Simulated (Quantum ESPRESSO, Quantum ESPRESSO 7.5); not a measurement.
# 2H-MoS2, 1 layer: k-mesh convergence

Wanted: the cheapest sound input for 2H-MoS2, 1 layer, from a series that sets result against time.

Calculated with Quantum ESPRESSO 7.5; plane-wave DFT, PBE, PseudoDojo norm-conserving pseudopotentials.

**1. The starting structure**

The cell holds 3 atoms: 2 S and 1 Mo. Its edges and angles: a = 3.180 Å, b = 3.180 Å, c = 20.263 Å, α = 90.0°, β = 90.0°, γ = 120.0°. It derives from MoS2. Vacuum lies along c.

**2. Ground state: 23×23×1 points**

The first run is the reference of the series.

Contents of c0.in:

```
&control
  prefix = 'c0'
  outdir = './out'
  pseudo_dir = './pseudo'
  calculation = 'scf'
  tprnfor = .true.
/
&system
  ibrav = 0
  nat = 3
  ntyp = 2
  ecutwfc = 72
  ecutrho = 288
  occupations = 'smearing'
  smearing = 'fd'
  degauss = 0.004
  assume_isolated = 'esm'
  esm_bc = 'bc1'
/
&electrons
  conv_thr = 1e-07
  mixing_beta = 0.4
  electron_maxstep = 120
  mixing_mode = 'local-TF'
/
ATOMIC_SPECIES
  S   32.0600  S.dojo-sr-pbe-0.4.1-standard.upf
  Mo  95.9500  Mo.dojo-sr-pbe-0.4.1-standard.upf
CELL_PARAMETERS angstrom
  3.18000000000000 0.00000000000000 0.00000000000000
  -1.59000000000000 2.75396078403451 0.00000000000000
  0.00000000000000 0.00000000000000 20.26259773799958
ATOMIC_POSITIONS crystal
  S   0.333333333333 0.666666666667 -0.080507884038
  Mo  0.000000000000 0.000000000000 0.000000000000
  S   0.333333333333 0.666666666667 0.080507884038
K_POINTS automatic
  23 23 1 0 0 0
```

The run is started by

```
$ OMP_NUM_THREADS=1 mpirun -n 4 pw.x -nk 4 -in c0.in > c0.out
```

Log:

```text
Program PWSCF v.7.5 starts
[citation notice left out]

     Parallel version (MPI & OpenMP), running on       4 processor cores
     Number of MPI processes:                 4
     Threads/MPI process:                     1

     MPI processes distributed on     1 nodes
[...]
Current dimensions of program PWSCF are:
     Max number of different atomic species (ntypx) = 10
     Max number of k-points (npk) =  40000
     Max angular momentum in pseudopotentials (lmaxx) =  4
     Message from routine setup:
     using ibrav=0 with symmetry is DISCOURAGED, use correct ibrav instead

     K-points division:     npool     =       4
     Subspace diagonalization in iterative solution of the eigenvalue problem:
     a serial algorithm will be used

     G-vector sticks info
     --------------------
     sticks:   dense  smooth     PW     G-vecs:    dense   smooth      PW
     Sum         721     721    211                98847    98847   15585

     Using Slab Decomposition

     bravais-lattice index     =            0
     lattice parameter (alat)  =       6.0093  a.u.
     unit-cell volume          =    1197.5030 (a.u.)^3
     number of atoms/cell      =            3
     number of atomic types    =            2
     number of electrons       =        26.00
     number of Kohn-Sham states=           17
     kinetic-energy cutoff     =      72.0000  Ry
     charge density cutoff     =     288.0000  Ry
     scf convergence threshold =      1.0E-07
     mixing beta               =       0.4000
     number of iterations used =            8  local-TF  mixing
     Exchange-correlation= PBE
                           (   1   4   3   4   0   0   0)

     Effective Screening Medium Method
     =================================
     Boundary Conditions: Vacuum-Slab-Vacuum
     total charge in unit cell        =   0.0000
     grid points for fit at edges     =        4

     celldm(1)=   6.009329  celldm(2)=   0.000000  celldm(3)=   0.000000
     celldm(4)=   0.000000  celldm(5)=   0.000000  celldm(6)=   0.000000

     crystal axes: (cart. coord. in units of alat)
               a(1) = (   1.000000   0.000000   0.000000 )
               a(2) = (  -0.500000   0.866025   0.000000 )
               a(3) = (   0.000000   0.000000   6.371886 )

     reciprocal axes: (cart. coord. in units 2 pi/alat)
               b(1) = (  1.000000  0.577350 -0.000000 )
               b(2) = (  0.000000  1.154701  0.000000 )
               b(3) = (  0.000000 -0.000000  0.156939 )

     PseudoPot. # 1 for S  read from file:
     ./pseudo/S.dojo-sr-pbe-0.4.1-standard.upf
     Pseudo is Norm-conserving + core correction, Zval =  6.0
     Generated using ONCVPSP code by D. R. Hamann
     Using radial grid of 1146 points,  6 beta functions with:
                l(1) =   0
                l(2) =   0
                l(3) =   1
                l(4) =   1
                l(5) =   2
                l(6) =   2

     PseudoPot. # 2 for Mo read from file:
     ./pseudo/Mo.dojo-sr-pbe-0.4.1-standard.upf
     Pseudo is Norm-conserving + core correction, Zval = 14.0
     Generated using ONCVPSP code by D. R. Hamann
     Using radial grid of 1640 points,  6 beta functions with:
                l(1) =   0
                l(2) =   0
                l(3) =   1
                l(4) =   1
                l(5) =   2
                l(6) =   2

     atomic species   valence    mass     pseudopotential
     S                 6.00    32.06000     S ( 1.00)
     Mo               14.00    95.95000     Mo( 1.00)

     12 Sym. Ops. (no inversion) found

   Cartesian axes

     site n.     atom                  positions (alat units)
         1        S      tau(   1) = (  -0.0000000   0.5773503  -0.5129871  )
         2        Mo     tau(   2) = (   0.0000000   0.0000000   0.0000000  )
         3        S      tau(   3) = (  -0.0000000   0.5773503   0.5129871  )

     number of k points=    56  Fermi-Dirac smearing, width (Ry)=  0.0040
                       cart. coord. in units 2pi/alat
        k(    1) = (   0.0000000   0.0000000   0.0000000), wk =   0.0037807
        k(    2) = (   0.0000000   0.0502044   0.0000000), wk =   0.0226843
        k(    3) = (   0.0000000   0.1004087   0.0000000), wk =   0.0226843
        k(    4) = (   0.0000000   0.1506131   0.0000000), wk =   0.0226843
        k(    5) = (   0.0000000   0.2008175   0.0000000), wk =   0.0226843
        k(    6) = (   0.0000000   0.2510219   0.0000000), wk =   0.0226843
        k(    7) = (   0.0000000   0.3012262   0.0000000), wk =   0.0226843
        k(    8) = (   0.0000000   0.3514306   0.0000000), wk =   0.0226843
        k(    9) = (   0.0000000   0.4016350   0.0000000), wk =   0.0226843
        k(   10) = (   0.0000000   0.4518393   0.0000000), wk =   0.0226843
[...]
k(   56) = (   0.3043478   0.5773503   0.0000000), wk =   0.0226843

     Dense  grid:    98847 G-vectors     FFT dimensions: (  36,  36, 216)

     Estimated max dynamical RAM per process >     167.17 MB

     Estimated total dynamical RAM >     596.29 MB

     Initial potential from superposition of free atoms

     starting charge      25.9985, renormalised to      26.0000

     negative rho (up, down):  4.874E-05 0.000E+00
     Starting wfcs are   18 randomized atomic wfcs

     total cpu time spent up to now is        2.5 secs

     per-process dynamical memory:   113.2 Mb

     Self-consistent Calculation

     iteration #  1     ecut=    72.00 Ry     beta= 0.40
     Davidson diagonalization with overlap
     ethr =  1.00E-02,  avg # of iterations =  2.0

     negative rho (up, down):  1.088E-04 0.000E+00

     total cpu time spent up to now is        8.5 secs

     total energy              =    -184.73286225 Ry
     estimated scf accuracy    <       0.59135024 Ry

     iteration #  2     ecut=    72.00 Ry     beta= 0.40
[...]
negative rho (up, down):  6.376E-04 0.000E+00

[...]
total energy              =    -184.75670533 Ry
     estimated scf accuracy    <       0.14540833 Ry

     iteration #  3     ecut=    72.00 Ry     beta= 0.40
[...]
negative rho (up, down):  7.152E-04 0.000E+00

[...]
total energy              =    -184.90630624 Ry
     estimated scf accuracy    <       0.07761042 Ry

     iteration #  4     ecut=    72.00 Ry     beta= 0.40
[...]
negative rho (up, down):  3.842E-07 0.000E+00

[...]
total energy              =    -184.90087999 Ry
     estimated scf accuracy    <       0.08383247 Ry

     iteration #  5     ecut=    72.00 Ry     beta= 0.40
[...]
negative rho (up, down):  3.871E-07 0.000E+00

[...]
total energy              =    -184.88922744 Ry
     estimated scf accuracy    <       0.06349555 Ry

     iteration #  6     ecut=    72.00 Ry     beta= 0.40
[...]
negative rho (up, down):  7.938E-08 0.000E+00

[...]
total energy              =    -184.88978845 Ry
     estimated scf accuracy    <       0.02733872 Ry

     iteration #  7     ecut=    72.00 Ry     beta= 0.40
[...]
negative rho (up, down):  5.326E-08 0.000E+00

[...]
total energy              =    -184.89061821 Ry
     estimated scf accuracy    <       0.02173506 Ry

     iteration #  8     ecut=    72.00 Ry     beta= 0.40
[...]
negative rho (up, down):  5.010E-07 0.000E+00

[...]
total energy              =    -184.88954244 Ry
     estimated scf accuracy    <       0.01240012 Ry

     iteration #  9     ecut=    72.00 Ry     beta= 0.40
[...]
negative rho (up, down):  1.952E-07 0.000E+00

[...]
total energy              =    -184.89112330 Ry
     estimated scf accuracy    <       0.00453813 Ry

     iteration # 10     ecut=    72.00 Ry     beta= 0.40
[...]
negative rho (up, down):  3.535E-07 0.000E+00

[...]
total energy              =    -184.89352652 Ry
     estimated scf accuracy    <       0.00190350 Ry

     iteration # 11     ecut=    72.00 Ry     beta= 0.40
[...]
negative rho (up, down):  1.966E-07 0.000E+00

[...]
total energy              =    -184.89391508 Ry
     estimated scf accuracy    <       0.00117151 Ry

     iteration # 12     ecut=    72.00 Ry     beta= 0.40
[...]
negative rho (up, down):  2.224E-07 0.000E+00

[...]
total energy              =    -184.89504648 Ry
     estimated scf accuracy    <       0.00061027 Ry

     iteration # 13     ecut=    72.00 Ry     beta= 0.40
[...]
negative rho (up, down):  1.274E-08 0.000E+00

[...]
total energy              =    -184.89653500 Ry
     estimated scf accuracy    <       0.01229646 Ry

     iteration # 14     ecut=    72.00 Ry     beta= 0.40
[...]
negative rho (up, down):  1.950E-08 0.000E+00

[...]
total energy              =    -184.89462055 Ry
     estimated scf accuracy    <       0.00874527 Ry

[...]
iteration # 25     ecut=    72.00 Ry     beta= 0.40
[...]
negative rho (up, down):  3.512E-06 0.000E+00

[...]
total energy              =    -184.89396880 Ry
     estimated scf accuracy    <       0.00003959 Ry

     iteration # 26     ecut=    72.00 Ry     beta= 0.40
[...]
negative rho (up, down):  9.208E-06 0.000E+00

[...]
total energy              =    -184.89397486 Ry
     estimated scf accuracy    <       0.00004681 Ry

     iteration # 27     ecut=    72.00 Ry     beta= 0.40
[...]
negative rho (up, down):  4.212E-05 0.000E+00

[...]
total energy              =    -184.89394999 Ry
     estimated scf accuracy    <       0.00003222 Ry

     iteration # 28     ecut=    72.00 Ry     beta= 0.40
[...]
negative rho (up, down):  1.001E-05 0.000E+00

[...]
total energy              =    -184.89395068 Ry
     estimated scf accuracy    <       0.00000381 Ry

     iteration # 29     ecut=    72.00 Ry     beta= 0.40
[...]
total energy              =    -184.89394470 Ry
     estimated scf accuracy    <       0.00000019 Ry

     iteration # 30     ecut=    72.00 Ry     beta= 0.40
[...]
total energy              =    -184.89393981 Ry
     estimated scf accuracy    <       0.00001712 Ry

     iteration # 31     ecut=    72.00 Ry     beta= 0.40
[...]
total energy              =    -184.89393982 Ry
     estimated scf accuracy    <       0.00000291 Ry

     iteration # 32     ecut=    72.00 Ry     beta= 0.40
[...]
End of self-consistent calculation

          k = 0.0000 0.0000 0.0000 ( 12289 PWs)   bands (ev):

   -66.8054 -40.9253 -40.7012 -40.7012 -19.7716 -18.6835 -11.3177  -8.1199
    -8.1199  -7.8276  -7.0958  -7.0958  -6.1268  -3.1601  -3.1601  -3.0705
    -3.0705

          k = 0.0000 0.0502 0.0000 ( 12300 PWs)   bands (ev):

   -66.8048 -40.9240 -40.7080 -40.7028 -19.7440 -18.6701 -11.2837  -8.1887
    -8.0914  -7.9261  -7.1424  -7.0432  -6.1333  -3.2079  -3.1590  -3.1139
    -3.1006

          k = 0.0000 0.1004 0.0000 ( 12288 PWs)   bands (ev):

   -66.8028 -40.9202 -40.7278 -40.7073 -19.6624 -18.6305 -11.1851  -8.3813
    -8.1534  -8.0075  -7.2720  -6.9632  -6.1597  -3.3788  -3.3121  -3.1843
    -2.9872

          k = 0.0000 0.1506 0.0000 ( 12272 PWs)   bands (ev):

   -66.7996 -40.9142 -40.7592 -40.7145 -19.5300 -18.5664 -11.0326  -8.6632
    -8.4359  -7.8737  -7.4600  -6.9488  -6.2243  -3.6352  -3.3883  -3.3045
    -2.8083

          k = 0.0000 0.2008 0.0000 ( 12282 PWs)   bands (ev):

   -66.7956 -40.9065 -40.7995 -40.7239 -19.3524 -18.4805 -10.8485  -8.9897
    -8.7462  -7.6994  -7.6790  -7.0309  -6.3469  -3.8407  -3.4385  -3.3700
    -2.6092

          k = 0.0000 0.2510 0.0000 ( 12342 PWs)   bands (ev):

   -66.7909 -40.8975 -40.8457 -40.7346 -19.1375 -18.3769 -10.6774  -9.3074
    -9.0746  -7.9056  -7.4983  -7.1883  -6.5241  -3.9414  -3.5631  -3.2455
    -2.4165

[...]
the Fermi energy is    -5.0375 ev

!    total energy              =    -184.89393930 Ry
     estimated scf accuracy    <       0.00000003 Ry
     smearing contrib. (-TS)   =      -0.00000000 Ry
     internal energy E=F+TS    =    -184.89393930 Ry

     The total energy is F=E-TS. E is the sum of the following terms:
     one-electron contribution =     683.25303347 Ry
     hartree contribution      =    -345.95012003 Ry
     xc contribution           =     -33.24363221 Ry
     ewald contribution        =    -488.95322054 Ry

     convergence has been achieved in  32 iterations

     Forces acting on atoms (cartesian axes, Ry/au):

     atom    1 type  1   force =     0.00000000    0.00000000    0.04418091
     atom    2 type  2   force =     0.00000000    0.00000000    0.00000000
     atom    3 type  1   force =     0.00000000    0.00000000   -0.04418091

     Total force =     0.062481     Total SCF correction =     0.000373

[...]
=------------------------------------------------------------------------------=
   JOB DONE.
=------------------------------------------------------------------------------=
[...]
```

Elapsed: 4.4 min, on 4 MPI ranks of Arm Neoverse V1, shared host; peak memory 0.71 GiB.

This step gave:

* free energy: -2515.6102 eV
* Fermi energy: -5.037 eV
* valence top, on the run's zero: -5.858 eV
* conduction bottom, on the run's zero: -4.162 eV
* gap by band count: 1.696 eV
* vacuum line at the lower end of the cell, over the valence top: 5.858 eV
* vacuum line at the upper end of the cell, over the valence top: 5.858 eV

Electrostatic potential energy of an electron; zero at the highest filled level of the SCF mesh. The potential energy, planar mean by z:

z (Å), potential energy, planar mean (eV) and a bar from the least value:
```
    -10.0        5.9 ##############################
     -9.5        5.9 ##############################
     -9.0        5.9 ##############################
     -8.5        5.9 ##############################
     -8.0        5.9 ##############################
     -7.5        5.9 ##############################
     -7.0        5.9 ##############################
     -6.5        5.9 ##############################
     -6.0        5.9 ##############################
     -5.5        5.9 ##############################
     -5.0        5.9 ##############################
     -4.5        5.9 ##############################
     -4.0        5.8 ##############################
     -3.5        5.7 ##############################
     -3.0        5.2 #############################
     -2.5        2.6 ###########################
     -2.0       -7.2 ####################
     -1.5      -12.7 ###############
     -1.0       -4.9 #####################
     -0.5      -12.6 ###############
      0.0      -31.6 
      0.5      -12.6 ###############
      1.0       -4.9 #####################
      1.5      -12.7 ###############
      2.0       -7.2 ####################
      2.5        2.6 ###########################
      3.0        5.2 #############################
      3.5        5.7 ##############################
      4.0        5.8 ##############################
      4.5        5.9 ##############################
      5.0        5.9 ##############################
      5.5        5.9 ##############################
      6.0        5.9 ##############################
      6.5        5.9 ##############################
      7.0        5.9 ##############################
      7.5        5.9 ##############################
      8.0        5.9 ##############################
      8.5        5.9 ##############################
      9.0        5.9 ##############################
      9.5        5.9 ##############################
     10.0        5.9 ##############################
```

The program's own clock; routines nest. Time by routine:

```tsv
routine	wall time (s)	calls
PWSCF	262	1
electrons	258.8	1
c_bands	205.6	32
cegterg	185.2	448
h_psi	163.4	2586
fftw	152.7	58538
vloc_psi	145.2	2586
sum_band	24.7	32
mix_rho	24.7	32
ffts	16.01	3507
add_vuspsi	9.05	2586
calbec	9.02	2642
h_psi:calbec	8.72	2586
init_us_2	3.5	924
```

The vacuum levels are read from the outermost 0.7 Å of the cell on either side.

The run needed 32 iterations to bring the estimated error under 1e-07 Ry; the largest force on any atom, held or free, is 1.14 eV/Å.

Inside the slab this potential holds the local part of the pseudopotentials, which can be repulsive at the nuclei; only its value in the vacuum has a meaning of its own.

[end of part 1 of 3]

[Logs are printed without paths, hosts, clocks, repeated set-up lines and the standing remarks that a program may print on its own settings, such as how far it seeks lower states.]

[Hosts, paths, dates, database ids (printed as entryN), source tags and the programs' standing remarks are cut or masked in the printed files.]

[Maps of the electrostatic potential energy from the unnamed code leave out the sawtooth potential of an applied field or a dipole correction, so their vacuum need not be flat; planar profiles and work functions include it.]
